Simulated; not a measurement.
# Al(100) + 1 ML C (hollow) / vacuum / Al(100): current against voltage

Does a monolayer on one electrode make the current depend on the sign of the bias? Case: Al(100) + 1 ML C (hollow) / vacuum / Al(100).

Main program and level: unnamed code; plane-wave DFT, PBE, PAW files; relaxation of a short slab with its outermost layers held, in the first sound run; inputs show where later runs differ.

**1. Starting point**

The cell holds 9 atoms: 8 Al and 1 C. Cell: a = 2.862 Å, b = 2.862 Å, c = 33.009 Å, α = 90.0°, β = 90.0°, γ = 90.0°. It derives from Al. Vacuum lies along c.

**2. Relaxing the junction's middle**

The distances at the junction aren't known in advance. A short slab of four layers a side finds them cheaply; its lowest layers are held, and so are the top ones, which fixes the distance between the electrodes.

 

File input.yaml:

```yaml
crystal:
  lattice:
    - [2.862347037, 0.0, 0.0]
    - [0.0, 2.862347037, 0.0]
    - [0.0, 0.0, 33.0091553862]
  atoms:
    - { symbol: Al, position: [0.5, 0.5, 0.1817677529] }
    - { symbol: Al, position: [0.0, 0.0, 0.2430836205] }
    - { symbol: Al, position: [0.5, 0.5, 0.304399488] }
    - { symbol: Al, position: [0.0, 0.0, 0.3657153556] }
    - { symbol: C, position: [0.5, 0.5, 0.3919276405] }
    - { symbol: Al, position: [0.0, 0.0, 0.5434007679] }
    - { symbol: Al, position: [0.5, 0.5, 0.6047166355] }
    - { symbol: Al, position: [0.0, 0.0, 0.6660325031] }
    - { symbol: Al, position: [0.5, 0.5, 0.7273483706] }
kpoints:
  mp_grid: { grid: [9, 9, 1] }
hamiltonian:
  xc: pbe
scf:
  occupations: { method: fermi_dirac, width: 0.1 }
relax:
  f_tol: 0.03
  max_steps: 80
  constraints: [{ sites: [0, 1, 8, 7] }]
output:
  write_potential: true
  write_density: true
  volumetric_format: npy
```

Command:

```sh
dft run input.yaml --threads 8 --pin off --max-ram 14336MiB --backend cpu --events-out ev --progress --plain --runs-dir out
```

Numbers of over 12 decimals in the logs are rounded to 6 here.

Log:

```text
Engine: dft, aarch64-unknown-linux-gnu
Pseudopotentials: kind: paw
Pseudopotential: Al, paw, valence charge 3, recommended cutoff 420 eV (normal), Al.paw
Pseudopotential: C, paw, valence charge 4, recommended cutoff 420 eV (normal), C.paw
Functional definition: PBE
  parameter kappa = 0.804
  parameter beta = 0.066725
  exchange = pbe_x(kappa = kappa, mu = beta*pi^2/3)
  correlation = pbe_c(beta = beta)
Crystal: 9 atoms, lattice volume = 270.445 Å³
Basis set: ecut = 420 eV, 5283 PW (Γ), exchange–correlation on 40×40×450 points (8 copies of the dense FFT grid, shifted against one another)
Bands: 23, of which v1, the nominal top of the filled ones, is band 14 counted from 1 (13 counted from 0)
Symmetry: 8 space group operations
Space group: P4mm (ITA 99), of the structure as read, at distance tolerance 6.5e-5 Å
k-points: 15 of 81
Non-local potential: Al, projectors of the file, l = 0: 2, l = 1: 2, l = 2: 1
Non-local potential: C, projectors of the file, l = 0: 2, l = 1: 2, l = 2: 1
PAW form: soft (Blöchl's): semilocal exchange-correlation on the pseudo side does not see the compensation charge
PAW one-centre angular grid: Al, 110 points (default); XC on 64 Gauss nodes
PAW one-centre angular grid: C, 110 points (default); XC on 64 Gauss nodes
Initial density: superposition of atomic densities (neutral atoms: chi_scale 0, normalization atom), corrected by the library's trained network
Initial wavefunctions: pseudopotential atomic-orbital guess
Functional: x = pbe(κ = 0.804, μ = 0.219515), c = pbe(β = 0.066725)
SCF iter   1: F=—  HF=-4547.574134 eV  |F-HF|=—  |Δ(HF+E_count)|=         —  Δρ=2.12e-2  dr2=1.19e2  ethr=1.77e-3  ⟨swp⟩=9.9  Hψ=2417  notcnv=0
preconditioner: auto → LDOS  [metal: Δε(μ)=0.020 eV  Ē_g=6.764 eV  σ=0.100 eV  W_gap=0.05  n_scr=18 (ndim 8)  ℏωp=11.9 eV  f_vac=0.342  D(μ)=5.11/eV (n_scr^D=18)  β→1.0]
SCF iter   2: F=—  HF=-4546.378104 eV  |F-HF|=—  |Δ(HF+E_count)|=    1.20e0  Δρ=5.45e-3  dr2=8.78e-1  ethr=1.77e-3  ⟨swp⟩=3.0  Hψ=535  notcnv=0  defer=4
SCF iter   3: F=—  HF=-4546.339366 eV  |F-HF|=—  |Δ(HF+E_count)|=   3.87e-2  Δρ=1.19e-3  dr2=2.78e-2  ethr=1.77e-3  ⟨swp⟩=1.5  Hψ=431  notcnv=0  defer=4
SCF iter   4: F=—  HF=-4546.339148 eV  |F-HF|=—  |Δ(HF+E_count)|=   2.18e-4  Δρ=2.89e-4  dr2=1.06e-3  ethr=9.93e-5  ⟨swp⟩=1.3  Hψ=410  notcnv=0  defer=5
SCF iter   5: F=—  HF=-4546.339618 eV  |F-HF|=—  |Δ(HF+E_count)|=   4.70e-4  Δρ=8.07e-5  dr2=1.10e-4  ethr=3.77e-6  ⟨swp⟩=2.4  Hψ=539  notcnv=0  defer=5
SCF iter   6: F=-4546.339606 eV  HF=-4546.339617 eV  |F-HF|=1.08e-5  |Δ(HF+E_count)|=   1.52e-6  Δρ=3.85e-5  dr2=1.31e-5  ethr=8.04e-8  ⟨swp⟩=10.9  Hψ=3107  notcnv=0
SCF 1 converged in 6 iterations: F = -4546.339606 eV  dr2 = 1.31e-5
  greatest PAW one-centre occupation: 0.714 electrons in one spin orbital (limit 2), on the C atom at site 4 (counted from 0), in its partial waves of l = 0
relax step   1: F+E_penalty+E_count = -4546.33960583 eV  Δ(F+E_penalty+E_count) = +0.000e0 eV  max|allowed force component| = 2.213e0 eV/Å  Δτ_max = 0.0000 Å  (6 SCF iters, dr2 threshold 2.25e-5 eV, accepted)
Initial density: handed on by an earlier stage of this run
Initial wavefunctions: those handed on with the density
SCF iter   1: F=—  HF=-4547.168236 eV  |F-HF|=—  |Δ(HF+E_count)|=         —  Δρ=1.88e-2  dr2=9.06e0  ethr=3.10e-3  ⟨swp⟩=4.9  Hψ=1349  notcnv=0  defer=3
preconditioner: auto → LDOS  [metal: Δε(μ)=0.063 eV  Ē_g=6.743 eV  σ=0.100 eV  W_gap=0.15  n_scr=18 (ndim 8)  ℏωp=11.9 eV  f_vac=0.326  D(μ)=4.44/eV (n_scr^D=18)  β→1.0]
SCF iter   2: F=—  HF=-4546.927721 eV  |F-HF|=—  |Δ(HF+E_count)|=   2.41e-1  Δρ=5.51e-3  dr2=6.58e-1  ethr=3.10e-3  ⟨swp⟩=2.5  Hψ=678  notcnv=0  defer=7
SCF iter   3: F=—  HF=-4546.914523 eV  |F-HF|=—  |Δ(HF+E_count)|=   1.32e-2  Δρ=1.33e-3  dr2=2.31e-2  ethr=2.35e-3  ⟨swp⟩=1.4  Hψ=402  notcnv=0  defer=5
SCF iter   4: F=—  HF=-4546.913352 eV  |F-HF|=—  |Δ(HF+E_count)|=   1.17e-3  Δρ=3.06e-4  dr2=8.44e-4  ethr=8.23e-5  ⟨swp⟩=1.5  Hψ=455  notcnv=0  defer=6
SCF iter   5: F=-4546.913397 eV  HF=-4546.913406 eV  |F-HF|=9.19e-6  |Δ(HF+E_count)|=   5.40e-5  Δρ=4.69e-5  dr2=1.75e-5  ethr=3.57e-7  ⟨swp⟩=12.0  Hψ=3347  notcnv=0
SCF 2 converged in 5 iterations: F = -4546.913397 eV  dr2 = 1.75e-5
  greatest PAW one-centre occupation: 0.704 electrons in one spin orbital (limit 2), on the C atom at site 4 (counted from 0), in its partial waves of l = 0
relax step   2: F+E_penalty+E_count = -4546.91339676 eV  Δ(F+E_penalty+E_count) = -5.738e-1 eV  max|allowed force component| = 2.058e0 eV/Å  Δτ_max = 0.1700 Å  (5 SCF iters, dr2 threshold 1.00e-4 eV, accepted)
SCF iter   1: F=—  HF=-4547.822682 eV  |F-HF|=—  |Δ(HF+E_count)|=         —  Δρ=1.92e-2  dr2=5.42e0  ethr=3.10e-3  ⟨swp⟩=4.3  Hψ=1312  notcnv=0  defer=4
preconditioner: auto → LDOS  [metal: Δε(μ)=0.014 eV  Ē_g=6.854 eV  σ=0.100 eV  W_gap=0.03  n_scr=18 (ndim 8)  ℏωp=11.9 eV  f_vac=0.330  D(μ)=4.57/eV (n_scr^D=18)  β→1.0]
SCF iter   2: F=—  HF=-4547.531490 eV  |F-HF|=—  |Δ(HF+E_count)|=   2.91e-1  Δρ=4.52e-3  dr2=1.19e-1  ethr=3.10e-3  ⟨swp⟩=2.4  Hψ=769  notcnv=0  defer=8
SCF iter   3: F=—  HF=-4547.531725 eV  |F-HF|=—  |Δ(HF+E_count)|=   2.35e-4  Δρ=1.67e-3  dr2=1.74e-2  ethr=4.24e-4  ⟨swp⟩=2.1  Hψ=668  notcnv=0  defer=9
SCF iter   4: F=—  HF=-4547.529999 eV  |F-HF|=—  |Δ(HF+E_count)|=   1.73e-3  Δρ=3.11e-4  dr2=8.76e-4  ethr=6.20e-5  ⟨swp⟩=2.1  Hψ=499  notcnv=0  defer=9
SCF iter   5: F=-4547.529940 eV  HF=-4547.529958 eV  |F-HF|=1.78e-5  |Δ(HF+E_count)|=   4.16e-5  Δρ=8.95e-5  dr2=3.59e-5  ethr=3.57e-7  ⟨swp⟩=11.8  Hψ=3294  notcnv=0
SCF 3 converged in 5 iterations: F = -4547.529940 eV  dr2 = 3.59e-5
  greatest PAW one-centre occupation: 0.692 electrons in one spin orbital (limit 2), on the C atom at site 4 (counted from 0), in its partial waves of l = 0
relax step   3: F+E_penalty+E_count = -4547.52993989 eV  Δ(F+E_penalty+E_count) = -6.165e-1 eV  max|allowed force component| = 1.860e0 eV/Å  Δτ_max = 0.1949 Å  (5 SCF iters, dr2 threshold 1.00e-4 eV, accepted)
[...]
relax step   4: F+E_penalty+E_count = -4547.91265142 eV  Δ(F+E_penalty+E_count) = -3.827e-1 eV  max|allowed force component| = 1.068e0 eV/Å  Δτ_max = 0.1950 Å  (5 SCF iters, dr2 threshold 1.00e-4 eV, accepted)
[...]
relax step   5: F+E_penalty+E_count = -4548.04215664 eV  Δ(F+E_penalty+E_count) = -1.295e-1 eV  max|allowed force component| = 5.508e-1 eV/Å  Δτ_max = 0.2000 Å  (5 SCF iters, dr2 threshold 1.00e-4 eV, accepted)
[...]
relax step   6: F+E_penalty+E_count = -4548.11100275 eV  Δ(F+E_penalty+E_count) = -6.885e-2 eV  max|allowed force component| = 2.173e-1 eV/Å  Δτ_max = 0.2000 Å  (6 SCF iters, dr2 threshold 8.07e-5 eV, accepted)
[...]
relax step   7: F+E_penalty+E_count = -4548.12338219 eV  Δ(F+E_penalty+E_count) = -1.238e-2 eV  max|allowed force component| = 2.246e-2 eV/Å  Δτ_max = 0.1328 Å  (6 SCF iters, dr2 threshold 7.36e-6 eV, accepted)
iter 1 solved again at ethr=2.67e-9 eV; its pass at ethr=3.10e-3 eV (dr2=7.49e-7 eV) is discarded
SCF iter   1: F=—  HF=-4548.122895 eV  |F-HF|=—  |Δ(HF+E_count)|=         —  Δρ=7.41e-6  dr2=7.50e-7  ethr=2.67e-9  ⟨swp⟩=1.0  Hψ=1051  notcnv=0  defer=8
preconditioner: auto → LDOS  [metal: Δε(μ)=0.090 eV  Ē_g=6.909 eV  σ=0.100 eV  W_gap=0.22  n_scr=18 (ndim 8)  ℏωp=11.9 eV  f_vac=0.349  D(μ)=4.63/eV (n_scr^D=18)  β→1.0]
SCF iter   2: F=—  HF=-4548.123383 eV  |F-HF|=—  |Δ(HF+E_count)|=   4.87e-4  Δρ=3.52e-6  dr2=5.57e-8  ethr=3.57e-10  ⟨swp⟩=9.2  Hψ=2625  notcnv=0
SCF iter   3: F=-4548.123383 eV  HF=-4548.123383 eV  |F-HF|=1.18e-8  |Δ(HF+E_count)|=   1.08e-9  Δρ=1.04e-6  dr2=2.13e-8  ethr=1.99e-10  ⟨swp⟩=7.4  Hψ=2274  notcnv=0
SCF 8 converged in 3 iterations: F = -4548.123383 eV  dr2 = 2.13e-8
relax step   8: F+E_penalty+E_count = -4548.12338275 eV  Δ(F+E_penalty+E_count) = -5.619e-7 eV  max|allowed force component| = 2.241e-2 eV/Å  Δτ_max = 0.0000 Å  (3 SCF iters, accepted)
NSCF: frozen V_eff on 15 k-points
the band table was solved once a step of the walk had ended and its energy, with any forces and stress, was formed, with the checks that follow a solve (2641 applications of the Hamiltonian). They found nothing against the state; the energy, forces and stress were not computed again (output.eigenvalues in the input reference)
WARN: The output density's exchange-correlation potential varies sharply where the density is thin. Do not read a vacuum level from v_tot or v_xc, or from such a field of the output density. On a cell that repeats whose density bears no net charge and no dipole along the vacuum's axis use v_es (v_loc + v_h of the components); under efield.dipole_correction with no amplitude use v_es + v_field, which holds any externa [...]
SCF converged after 3 iterations
Free energy (F): -4548.123383 eV
Harris-Foulkes:  -4548.123383 eV  (|F-HF|=1.18e-8)
Internal energy: -4547.976138 eV  (E = F + TS)
E sigma→0 (E₀):  -4548.049761 eV
Entropy (-TS):   -0.147244 eV (-16.360 meV/atom)
Fermi energy:    2.127776 eV
--- Per-component energies (eV) ---
  E_band       = -67.290428
  E_kinetic    = 266.936735
  E_local      = -7265.455238  (includes V_loc(G=0)·N_el)
  E_nonlocal   = 110.344053
  E_hartree    = 3571.416182
  E_xc         = -362.571432
  E_vxc        = -286.615564  (∫ρ·V_xc dr)
  E_paw        = -3837.385120  (= ΣΔE_a)
  E_vpaw       = -35.324346  (= ΣTr[D̂ρ^β])
  E_aug_tail   = -0.000011  (compensation charges beyond the density's cutoff)
  E_ewald      = 2968.738692
  E_smearing   = -0.147244  (= −TS)
  E_closure    = -0.000000  (closes the sum)
  Σ components = -4548.123383   (vs F -4548.123383, Δ=0.00e0)
--- Forces (eV/Å), atoms counted from 1 ---
  atom   1  Al    -0.00000000     0.00000000    -0.04861401
  atom   2  Al    -0.00000000     0.00000000     0.02629592
  atom   3  Al    -0.00000000     0.00000000     0.02241380
  atom   4  Al    -0.00000000     0.00000000    -0.00260764
  atom   5  C      0.00000000     0.00000000     0.01494201
  atom   6  Al     0.00000000     0.00000000     0.00074812
  atom   7  Al    -0.00000000     0.00000000     0.00266996
  atom   8  Al     0.00000000     0.00000000    -0.25533246
  atom   9  Al    -0.00000000     0.00000000     0.23951309
  max |Σ_I F_I| component: 2.88e-5 eV/Å
--- Band table (eV; the first three rows and the last of 15) ---
  k-point 0: bands = [... 10 lower, 1.6453, 1.6453, 2.3326, 3.2263, 4.7999, 5.6422, 6.0354, 6.9654, ... 5 higher]
  k-point 1: bands = [... 10 lower, 0.4491, 1.7292, 2.6279, 3.4255, 4.8361, 5.1561, 5.2334, 5.8522, ... 5 higher]
  k-point 2: bands = [... 10 lower, 0.8108, 1.9554, 2.0141, 2.2003, 3.2953, 3.3121, 4.0100, 4.2410, ... 5 higher]
  k-point 14: bands = [... 10 lower, 1.0452, 1.3178, 1.5067, 1.8020, 2.0331, 2.0554, 2.4445, 2.7227, ... 5 higher]
--- Relaxed structure (8 steps of the walk, 8 accepted, 0 SCFs on fresh bases) ---
  F+E_penalty+E_count = -4548.12338275 eV   max|allowed force component| = 2.241e-2 eV/Å
  atoms:
    - { symbol: Al, position: [0.500000, 0.500000, 0.1817677529] }
    - { symbol: Al, position: [0.0, 0.0, 0.243084] }
    - { symbol: Al, position: [0.500000, 0.500000, 0.300477] }
    - { symbol: Al, position: [0, 0.0, 0.365305] }
    - { symbol: C, position: [0.500000, 0.500000, 0.361384] }
    - { symbol: Al, position: [0, 0.0, 0.536074] }
    - { symbol: Al, position: [0.500000, 0.500000, 0.599726] }
    - { symbol: Al, position: [0.0, 0.0, 0.666033] }
    - { symbol: Al, position: [0.500000, 0.500000, 0.727348] }
```

Elapsed: 10 s, on 8 threads of Arm Neoverse V1, shared host; peak memory 0.65 GiB; 73 s of CPU time.

Step by step:

| step | energy less that of the first step (eV) | largest force component (eV/Å) |
| --- | --- | --- |
| 1 | 0.0000 | 2.2133 |
| 2 | -0.5738 | 2.0579 |
| 3 | -1.1903 | 1.8601 |
| 4 | -1.5730 | 1.0680 |
| 5 | -1.7026 | 0.5508 |
| 6 | -1.7714 | 0.2173 |
| 7 | -1.7838 | 0.0225 |
| 8 | -1.7838 | 0.0224 |

The run keeps the 8 symmetry operations that it works with, so distortions that break them were not tested.

The atoms that moved most (Å):

| atom | dx | dy | dz | length |
| --- | --- | --- | --- | --- |
| C5 | 0.000 | 0.000 | -1.008 | 1.008 |
| Al6 | 0.000 | 0.000 | -0.242 | 0.242 |
| Al7 | 0.000 | 0.000 | -0.165 | 0.165 |
| Al3 | 0.000 | 0.000 | -0.129 | 0.129 |
| Al4 | 0.000 | 0.000 | -0.014 | 0.014 |

The relaxed structure:

```cif
data_structure
_symmetry_space_group_name_H-M 'P 1'
_symmetry_Int_Tables_number 1
_cell_length_a 2.8623
_cell_length_b 2.8623
_cell_length_c 33.0092
_cell_angle_alpha 90.000
_cell_angle_beta 90.000
_cell_angle_gamma 90.000
_cell_volume 270.45
loop_
_atom_site_label
_atom_site_type_symbol
_atom_site_fract_x
_atom_site_fract_y
_atom_site_fract_z
_atom_site_occupancy
Al1 Al 0.50000 0.50000 0.18177 1
Al2 Al 0.00000 0.00000 0.24308 1
Al3 Al 0.50000 0.50000 0.30048 1
Al4 Al 0.00000 0.00000 0.36531 1
C5 C 0.50000 0.50000 0.36138 1
Al6 Al 0.00000 0.00000 0.53607 1
Al7 Al 0.50000 0.50000 0.59973 1
Al8 Al 0.00000 0.00000 0.66603 1
Al9 Al 0.50000 0.50000 0.72735 1
```

Numbers from this step:

| Item | Value |
| --- | --- |
| free energy | -4548.1234 eV |
| energy at zero smearing | -4548.0498 eV |
| Fermi energy | 2.128 eV |

The largest force component on a free atom ends at 0.022 eV/Å, under the tolerance of 0.03, after 8 steps.

(Continued in part 2 of 2.)

[Logs are printed without paths, hosts, clocks, repeated set-up lines and the standing remarks that a program may print on its own settings, such as how far it seeks lower states.]

[Hosts, paths, dates, database ids (printed as entryN), source tags and the programs' standing remarks are cut or masked in the printed files.]
